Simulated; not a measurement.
# Simulated STM of Al(531), part 3 of 3

Aim: Tersoff-Hamann images and vacuum spectra of Al(531).

Plane-wave DFT, PBE, built-in PAW (the session's first sound run).

So far, work function, upper face (eV): step 2 (relaxing the slab) 4.14; step 3 (band densities for the images) 4.06.

## 5. A changed input: efield.ramp_width = 0.04

Level of this step: plane-wave DFT, PBE, built-in PAW; Tersoff-Hamann images.

Another changed input: it repeats the earlier run that gave the images with efield.ramp_width from 0.06 to 0.04; its output block differs too.

Contents of input.yaml:

```yaml
crystal:
  lattice:
    - [4.96021673, 0.0, 0.0]
    - [-0.82670279, 4.89083965, 0.0]
    - [0.0, 0.0, 23.8457494633]
  atoms:
    - { symbol: Al, position: [0.77142857, 0.62857143, 0.3564576577] }
    - { symbol: Al, position: [0.02857143, 0.17142857, 0.3851661262] }
    - { symbol: Al, position: [0.28571429, 0.71428571, 0.4138745946] }
    - { symbol: Al, position: [0.5446627536, 0.2467262578, 0.4400593661] }
    - { symbol: Al, position: [0.8005570327, 0.7816370731, 0.4717343198] }
    - { symbol: Al, position: [0.0643561098, 0.3149028135, 0.4993550701] }
    - { symbol: Al, position: [0.3198430823, 0.8523922156, 0.5257390913] }
    - { symbol: Al, position: [0.5927947574, 0.3909846335, 0.5571680361] }
    - { symbol: Al, position: [0.8268123748, 0.9210629022, 0.5893399993] }
    - { symbol: Al, position: [0.1144635994, 0.4636527375, 0.6127647028] }
    - { symbol: Al, position: [0.3430795821, -0.00220532, 0.6361330713] }
kpoints:
  mp_grid: { grid: [12, 12, 1] }
hamiltonian:
  xc: pbe
scf:
  occupations: { method: fermi_dirac, width: 0.05 }
  convergence: { dr2_threshold: 1.0e-09 }
  n_extra_bands: 23
efield:
  axis: 3
  dipole_correction: true
  ramp_position: 0.97
  ramp_width: 0.04
output:
  band_densities: [{ e_range: [-0.4, 0] }, { e_range: [0, 0.4] }]
  write_potential: true
  write_density: true
  volumetric_format: npy
```

On the command line:

```sh
$ dft run input.yaml --threads 2 --pin off --max-ram 3072MiB --backend cpu --events-out ev --progress --plain --runs-dir out
```

Numbers of over 12 decimals in the logs are rounded to 6 here.

Log:

```text
[...]
Crystal: 11 atoms, lattice volume = 578.489 Å³
Basis set: ecut = 420 eV, 11341 PW (Γ)
Bands: 40, of which v1, the nominal top of the filled ones, is band 17 counted from 1 (16 counted from 0)
Symmetry: 1 space group operations
[...]
k-points: 74 of 144 (time reversal used)
[...]
SCF iter   1: F=—  HF=-5909.524057 eV  |F-HF|=—  |Δ(HF+E_count)|=         —  Δρ=1.03e-3  dr2=1.29e-2  ethr=1.77e-3  p=-0.001 e·Å  D=-1.88e-4 V/Å  ΔV_dip=0.00 eV  dr2_dipole=5.25e-4  V_vac-E_F(+/−)=3.99/3.98 eV  ⟨swp⟩=8.6  Hψ=17275  notcnv=0  defer=619
[...]
SCF iter   8: F=-5909.524381 eV  HF=-5909.524381 eV  |F-HF|=2.23e-10  |Δ(HF+E_count)|=   5.53e-9  Δρ=1.22e-7  dr2=1.79e-10  ethr=3.03e-12  p=0.005 e·Å  D=1.45e-3 V/Å  ΔV_dip=-0.03 eV  dr2_dipole=5.58e-12  V_vac-E_F(+/−)=4.06/4.09 eV  ⟨swp⟩=20.9  Hψ=20491  notcnv=0
SCF 1 converged in 8 iterations: F = -5909.524381 eV  dr2 = 1.79e-10
[...]
SCF converged after 8 iterations
Free energy (F): -5909.524381 eV
[...]
Internal energy: -5909.492540 eV  (E = F + TS)
E sigma→0 (E₀):  -5909.508461 eV
Entropy (-TS):   -0.031841 eV (-2.895 meV/atom)
Fermi energy:    -0.235392 eV
Dipole field:    D = 0.001447 V/Å  (p = 0.004626 e·Å, saw-weighted, corrected)
Work function:   Φ+ = 4.0594 eV   Φ− = 4.0939 eV
[...]
--- Band table (eV; the first three rows and the last of 74) ---
  k-point 0: bands = [... 13 lower, -1.3148, -1.0371, -0.9316, -0.7484, -0.6087, -0.5942, 0.6220, 0.8277, ... 19 higher]
  k-point 1: bands = [... 13 lower, -1.6647, -1.5084, -0.9616, -0.6547, -0.2564, -0.0444, 0.4467, 0.5847, ... 19 higher]
  k-point 2: bands = [... 13 lower, -1.5820, -1.3680, -0.9026, -0.5763, -0.4853, 0.0119, 0.7573, 0.9977, ... 19 higher]
  k-point 73: bands = [... 13 lower, -1.6489, -1.0887, -0.1751, 1.1574, 1.3296, 1.6550, 2.4080, 2.4361, ... 19 higher]
--- Band densities, each state counted as filled ---
  window                                       electrons  max residual (eV)  cut levels
  e_range: [-0.4, 0]                            1.430556             1.0e-5           0
  e_range: [0, 0.4]                             2.388889             9.6e-5           0
```

Run time: 90 s. Hardware: 2 threads of Arm Neoverse V2, shared host; peak memory 2 GiB.

Tip height over the top atom over a1 and a2. Constant current at the density 5.499e-05 e/Å^3, sample bias -0.4 V.

Ten even steps from '0' (2.58 Å) to '9' (3.37 Å):
```
456789999988765433
457889999987654333
457789999887654333
456788888776543333
456777877665432223
455666666543221223
345555554332111123
334444432210000122
333332211000000112
222221100000000112
221110000001111111
111111112222221111
111112334444332211
111234556655443221
223456677776544322
234567888887654322
345678999987764333
456789999988765433
```
Columns: a1 from 0 to 0.944; rows upwards: a2 from 0 to 0.944.

Tip height over the top atom over a1 and a2. Constant current at the density 9.514e-05 e/Å^3, sample bias +0.4 V.

Ten even steps from '0' (2.57 Å) to '9' (3.31 Å):
```
567899999887544334
567889998876543234
466788887654322223
456777776543211123
456666655432101123
455555543210000123
445554432100000123
444444332100001233
444444332211112233
444444333322222333
444444444444333334
444455566655544434
444556777766554444
445667888877655444
455678899887765444
456789999988765444
457889999988755434
567899999987654334
```
Columns: a1 from 0 to 0.944; rows upwards: a2 from 0 to 0.944.

```csv
quantity,this run,earlier run,difference
"work function, upper face (eV)",4.059,4.059,-8.6e-8
"work function, lower face (eV)",4.094,4.094,7.8e-7
dipole along the normal (e·Å),0.004626,0.004626,2.3e-7
decay constant at -0.4 V (Å⁻¹),1.143,1.143,6.5e-8
"corrugation at -0.4 V, setpoint from 3 Å (Å)",0.7955,0.7955,3.9e-8
decay constant at +0.4 V (Å⁻¹),1.106,1.106,1.5e-5
"corrugation at +0.4 V, setpoint from 3 Å (Å)",0.7485,0.7485,3.8e-7
```

Nothing in the table moves by 0.01 in its unit (for the dipole 0.5 % and 5e-5 e·Å).

## 6. Results

```json
{
 "work function": "4.06 eV",
 "filled states, sample bias -0.05 V, setpoint the mean density at 3 Å": "corrugation 0.57 Å, highest over Al",
 "filled states, sample bias -0.05 V, setpoint the mean density at 5 Å": "corrugation 0.24 Å, highest 1.2 Å off the nearest upper atom (Al)",
 "filled states, sample bias -0.4 V, setpoint the mean density at 3 Å": "corrugation 0.80 Å, highest over Al",
 "filled states, sample bias -0.4 V, setpoint the mean density at 5 Å": "corrugation 0.44 Å, highest over Al",
 "filled states, sample bias -1.2 V, setpoint the mean density at 3 Å": "corrugation 0.94 Å, highest over Al",
 "filled states, sample bias -1.2 V, setpoint the mean density at 5 Å": "corrugation 0.42 Å, highest over Al",
 "empty states, sample bias +0.05 V, setpoint the mean density at 3 Å": "corrugation 0.73 Å, highest over Al",
 "empty states, sample bias +0.05 V, setpoint the mean density at 5 Å": "corrugation 0.35 Å, highest over Al",
 "empty states, sample bias +0.4 V, setpoint the mean density at 3 Å": "corrugation 0.75 Å, highest over Al",
 "empty states, sample bias +0.4 V, setpoint the mean density at 5 Å": "corrugation 0.31 Å, highest over Al",
 "empty states, sample bias +1.2 V, setpoint the mean density at 3 Å": "corrugation 0.98 Å, highest over Al",
 "empty states, sample bias +1.2 V, setpoint the mean density at 5 Å": "corrugation 0.43 Å, highest over Al"
}
```

The bright spots lie over Al or, by bias and height, over a site between the upper atoms in the filled states and over Al in the empty states, with corrugations from 0.24 to 0.98 Å. Between 3 and 5 Å the density falls as exp(−2κz) with κ from 1.00 to 1.18 Å⁻¹, so the current drops by a factor of 7.4 to 11 per ångström. On this stepped face the corrugation is mostly the profile of the step. Windows of 0.1 eV or less hold few states of the mesh, so their images are sensitive to sampling. The Tersoff-Hamann model takes an s-wave tip and leaves out forces between tip and sample. The in-plane cell was held at the value typed in, not relaxed.

[Logs are printed without paths, hosts, clocks, repeated set-up lines and the standing remarks that a program may print on its own settings, such as how far it seeks lower states.]

[Hosts, paths, dates, database ids (printed as entryN), source tags and the programs' standing remarks are cut or masked in the printed files.]
